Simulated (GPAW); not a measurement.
# Screening of a field by Bi2Te3 quintuple layer monolayer, part 2 of 3

Wanted: the out-of-plane polarisability of Bi2Te3 quintuple layer monolayer.

GPAW 26.7.0; GPAW, PAW setups; layer in a repeated cell with vacuum, relaxation of atoms and in-plane cell (the session's first sound run).

So far, dipole along the normal (e·Å): step 2 (relaxing the atoms) -1.0e-3; step 3 (plane waves, PBE) -6.5e-4; step 4 (In a field) -0.186.

## Step 5: Field on

Level of this step: GPAW, PAW setups; slab in vacuum (GPAW).

run.py

```python
import json
import numpy as np
from ase import Atoms
from gpaw import GPAW, PW
from gpaw.external import ConstantElectricField

slab = Atoms(
    ['Te', 'Bi', 'Te', 'Bi', 'Te'],
    positions=[
        [-0.00000, 2.55298, 9.00000],
        [2.21094, 1.27649, 10.71829],
        [0.00000, -0.00000, 12.78066],
        [-0.00000, 2.55298, 14.84303],
        [2.21094, 1.27649, 16.56132]],
    cell=[[4.42188, -0.0, 0.0], [-2.21094, 3.82946, 0.0], [0.0, 0.0, 25.5613]],
    pbc=[True, True, False])

slab.calc = GPAW(mode=PW(400), xc='PBE', kpts={'size': (9, 9, 1), 'gamma': True},
                 occupations={'name': 'fermi-dirac', 'width': 0.05}, nbands='160%',
                 convergence={'density': 1e-05}, maxiter=200,
                 poissonsolver={'dipolelayer': 'xy'},
                 external=ConstantElectricField(-0.1, [0, 0, 1]),
                 symmetry={'tolerance': 1e-3}, txt='slab.txt')
result = {}
energy = slab.get_potential_energy()
fermi = slab.calc.get_fermi_level()
v = slab.calc.get_electrostatic_potential().mean((0, 1)) - fermi
n = slab.calc.get_pseudo_density().mean((0, 1))
L = slab.cell[2, 2]
z = np.arange(len(v)) * L / len(v)
low, high = slab.positions[:, 2].min(), slab.positions[:, 2].max()
below, above = np.interp([low - 6.8, high + 6.8], z, v)
slopes = [np.interp(x, z, np.gradient(v, z)) for x in (low - 6.8, high + 6.8)]
eps = np.array([[slab.calc.get_eigenvalues(k, s) for k in range(len(slab.calc.get_ibz_k_points()))]
                for s in range(slab.calc.get_number_of_spins())]) - fermi
top, bottom = eps[eps < 0].max(), eps[eps > 0].min()
dipole = slab.get_dipole_moment()[2]
print(f'energy {energy:.4f} eV, Fermi level {fermi:.4f} eV, dipole {dipole:.5f} e A')
print(f'potential 6.8 A off the faces, from the Fermi level: lower {below:.4f} eV, upper {above:.4f} eV')
print(f'slope of the potential there: lower {slopes[0]:.5f}, upper {slopes[1]:.5f} eV/A')
print(f'nearest levels on the mesh: {top:.4f} and {bottom:.4f} eV')
print('magnetic moment', round(slab.get_magnetic_moment(), 3))
result.update(energy=energy, fermi=fermi, dipole=dipole, below=below, above=above, slopes=slopes, edges=[top, bottom],
              z=z.tolist(), v=v.tolist(), n=n.tolist(), positions=slab.positions.tolist(),
              forces=slab.get_forces(apply_constraint=False).tolist(), moments=slab.get_magnetic_moments().tolist())
json.dump(result, open('result.json', 'w'))
```

Launch:

```sh
> OMP_NUM_THREADS=1 OPENBLAS_NUM_THREADS=1 python run.py
```

Log:

```text
energy -19.9935 eV, Fermi level -0.6956 eV, dipole -0.09287 e A
potential 6.8 A off the faces, from the Fermi level: lower 4.4132 eV, upper 5.4056 eV
slope of the potential there: lower 0.00008, upper -0.00006 eV/A
nearest levels on the mesh: -0.5291 and 0.4003 eV
magnetic moment 0.0
```

Run time: 4.6 min. Hardware: 1 thread of Arm Neoverse V2, shared host; peak memory 0.52 GiB.

Numbers from this step:

```yaml
dipole_along_the_normal: -0.09287 e·Å
levels_nearest_the_fermi_level_on_the_mesh: -0.5291, 0.4003 eV from the Fermi level
potential_below_the_slab_the_applied_field_s_own_ramp_left_out: 4.413 eV from the Fermi level
potential_above_the_slab_the_applied_field_s_own_ramp_left_out: 5.406 eV from the Fermi level
```

Electrostatic potential energy of an electron (without an applied field's), less the Fermi level, planar mean against z:

```
z (Å)  electrostatic potential energy of an electron (without an applied field's), less the Fermi level, planar mean (eV)
  0.0                                                                                                                4.91
  0.5                                                                                                                4.41
  1.0                                                                                                                4.41
  1.5                                                                                                                4.41
  2.0                                                                                                                4.41
  2.5                                                                                                                4.41
  3.0                                                                                                                4.41
  3.5                                                                                                                4.41
  4.0                                                                                                                4.41
  4.5                                                                                                                4.41
  5.0                                                                                                                4.41
  5.5                                                                                                                4.41
  6.0                                                                                                                4.40
  6.5                                                                                                                4.38
  7.0                                                                                                                4.26
  7.5                                                                                                                3.76
  8.0                                                                                                                1.85
  8.5                                                                                                               -4.56
  9.0                                                                                                               -12.2
  9.5                                                                                                               -6.30
 10.0                                                                                                               -4.32
 10.5                                                                                                               -11.3
 11.0                                                                                                               -10.0
 11.5                                                                                                               -2.03
 12.0                                                                                                               -1.44
 12.5                                                                                                               -8.74
 13.0                                                                                                               -9.74
 13.5                                                                                                               -1.80
 14.0                                                                                                               -1.31
 14.5                                                                                                               -8.59
 15.0                                                                                                               -11.6
 15.5                                                                                                               -4.35
 16.0                                                                                                               -4.85
 16.5                                                                                                               -11.5
 17.0                                                                                                               -4.95
 17.5                                                                                                                2.27
 18.0                                                                                                                4.60
 18.5                                                                                                                5.20
 19.0                                                                                                                5.35
 19.5                                                                                                                5.39
 20.0                                                                                                                5.40
 20.5                                                                                                                5.41
 21.0                                                                                                                5.41
 21.5                                                                                                                5.41
 22.0                                                                                                                5.41
 22.5                                                                                                                5.41
 23.0                                                                                                                5.41
 23.5                                                                                                                5.41
 24.0                                                                                                                5.41
 24.5                                                                                                                5.41
 25.0                                                                                                                5.41
```

The dipole is now -0.0929 e Å, against -6.5e-4 in the run without a field.

## Step 6: In a field

run.py: that of step 5 with these lines changed.

```diff
@@ -21,3 +21,3 @@
                  poissonsolver={'dipolelayer': 'xy'},
-                 external=ConstantElectricField(-0.1, [0, 0, 1]),
+                 external=ConstantElectricField(-0.05, [0, 0, 1]),
                  symmetry={'tolerance': 1e-3}, txt='slab.txt')
```

Log:

```text
energy -19.9900 eV, Fermi level -0.6952 eV, dipole -0.04643 e A
potential 6.8 A off the faces, from the Fermi level: lower 4.6607 eV, upper 5.1569 eV
slope of the potential there: lower 0.00007, upper -0.00007 eV/A
nearest levels on the mesh: -0.5293 and 0.4004 eV
magnetic moment 0.0
```

Elapsed: 4.2 min, on 1 thread; peak memory 0.52 GiB.

The electrostatic potential energy of an electron (without an applied field's), less the Fermi level, planar mean oscillates, so the rows of the table below give means over windows of 2.02 Å about each position, cut where the curve ends. Its maxima inside the range that stand out by 2 % of the span (Å: eV): 9.8: -3.59, 11.8: -0.615, 13.7: -0.520, 15.8: -3.30. Its minima: 9.1: -12.1, 10.8: -12.7, 12.8: -11.7, 14.8: -12.5, 16.5: -11.7.

Electrostatic potential energy of an electron (without an applied field's), less the Fermi level, planar mean against z; means over each step:

```
z (Å)  electrostatic potential energy of an electron (without an applied field's), less the Fermi level, planar mean (eV)
 1.01                                                                                                                4.68
 3.03                                                                                                                4.66
 5.05                                                                                                                4.66
 7.07                                                                                                                4.08
 9.09                                                                                                               -6.13
11.11                                                                                                               -6.30
13.13                                                                                                               -5.39
15.15                                                                                                               -7.23
17.17                                                                                                               -2.97
19.19                                                                                                                5.07
21.21                                                                                                                5.16
23.23                                                                                                                5.16
25.25                                                                                                                5.14
```

## Step 7: In a field

run.py: that of step 6 with these lines changed.

```diff
@@ -21,3 +21,3 @@
                  poissonsolver={'dipolelayer': 'xy'},
-                 external=ConstantElectricField(-0.05, [0, 0, 1]),
+                 external=ConstantElectricField(0.05, [0, 0, 1]),
                  symmetry={'tolerance': 1e-3}, txt='slab.txt')
```

Log:

```text
energy -19.9900 eV, Fermi level -0.6952 eV, dipole 0.04645 e A
potential 6.8 A off the faces, from the Fermi level: lower 5.1570 eV, upper 4.6606 eV
slope of the potential there: lower 0.00007, upper -0.00007 eV/A
nearest levels on the mesh: -0.5293 and 0.4004 eV
magnetic moment 0.0
```

It took 4.1 min on 1 thread; peak memory 0.52 GiB.

The electrostatic potential energy of an electron (without an applied field's), less the Fermi level, planar mean oscillates, so the rows of the table below give means over windows of 2.02 Å about each position, cut where the curve ends. Its maxima inside the range that stand out by 2 % of the span (Å: eV): 9.8: -3.30, 11.8: -0.520, 13.7: -0.615, 15.8: -3.59. Its minima: 9.1: -11.7, 10.8: -12.5, 12.8: -11.7, 14.8: -12.7, 16.5: -12.1.

Table of electrostatic potential energy of an electron (without an applied field's), less the Fermi level, planar mean by z; means over each step:

```
z (Å)  electrostatic potential energy of an electron (without an applied field's), less the Fermi level, planar mean (eV)
 1.01                                                                                                                5.13
 3.03                                                                                                                5.16
 5.05                                                                                                                5.15
 7.07                                                                                                                4.56
 9.09                                                                                                               -5.77
11.11                                                                                                               -6.14
13.13                                                                                                               -5.42
15.15                                                                                                               -7.46
17.17                                                                                                               -3.39
19.19                                                                                                                4.58
21.21                                                                                                                4.66
23.23                                                                                                                4.66
25.25                                                                                                                4.68
```

## Step 8: Field on

run.py: that of step 7 with these lines changed.

```diff
@@ -21,3 +21,3 @@
                  poissonsolver={'dipolelayer': 'xy'},
-                 external=ConstantElectricField(0.05, [0, 0, 1]),
+                 external=ConstantElectricField(0.1, [0, 0, 1]),
                  symmetry={'tolerance': 1e-3}, txt='slab.txt')
```

Log:

```text
energy -19.9935 eV, Fermi level -0.6956 eV, dipole 0.09287 e A
potential 6.8 A off the faces, from the Fermi level: lower 5.4056 eV, upper 4.4132 eV
slope of the potential there: lower 0.00006, upper -0.00008 eV/A
nearest levels on the mesh: -0.5291 and 0.4003 eV
magnetic moment 0.0
```

Wall time 4.5 min (1 thread); peak memory 0.52 GiB.

The dipole is now 0.0929 e Å, against -6.5e-4 in the run without a field.

## Step 9: Field on

run.py: that of step 8 with these lines changed.

```diff
@@ -21,3 +21,3 @@
                  poissonsolver={'dipolelayer': 'xy'},
-                 external=ConstantElectricField(0.1, [0, 0, 1]),
+                 external=ConstantElectricField(0.2, [0, 0, 1]),
                  symmetry={'tolerance': 1e-3}, txt='slab.txt')
```

Log:

```text
energy -20.0074 eV, Fermi level -0.6969 eV, dipole 0.18573 e A
potential 6.8 A off the faces, from the Fermi level: lower 5.9043 eV, upper 3.9195 eV
slope of the potential there: lower 0.00006, upper -0.00008 eV/A
nearest levels on the mesh: -0.5285 and 0.4000 eV
magnetic moment 0.0
```

The job ended after 4.3 min (1 thread; peak memory 0.52 GiB).

The electrostatic potential energy of an electron (without an applied field's), less the Fermi level, planar mean oscillates, so the rows of the table below give means over windows of 2.02 Å about each position, cut where the curve ends. Its maxima inside the range that stand out by 2 % of the span (Å: eV): 3.7: 5.90, 9.8: -2.86, 11.8: -0.379, 13.7: -0.757, 15.8: -4.03. Its minima: 9.1: -11.2, 10.8: -12.2, 12.8: -11.7, 14.8: -13.0, 16.5: -12.6.

The electrostatic potential energy of an electron (without an applied field's), less the Fermi level, planar mean by z; means over each step:

```
z (Å)  electrostatic potential energy of an electron (without an applied field's), less the Fermi level, planar mean (eV)
 1.01                                                                                                                5.81
 3.03                                                                                                                5.90
 5.05                                                                                                                5.90
 7.07                                                                                                                5.29
 9.09                                                                                                               -5.23
11.11                                                                                                               -5.89
13.13                                                                                                               -5.48
15.15                                                                                                               -7.81
17.17                                                                                                               -4.01
19.19                                                                                                                3.84
21.21                                                                                                                3.92
23.23                                                                                                                3.92
25.25                                                                                                                4.00
```

The dipole is now 0.186 e Å, against -6.5e-4 in the run without a field.

(Part 2 of 3 ends here.)

[Logs are printed without paths, hosts, clocks, repeated set-up lines and the standing remarks that a program may print on its own settings, such as how far it seeks lower states.]

[Hosts, paths, dates, database ids (printed as entryN), source tags and the programs' standing remarks are cut or masked in the printed files.]
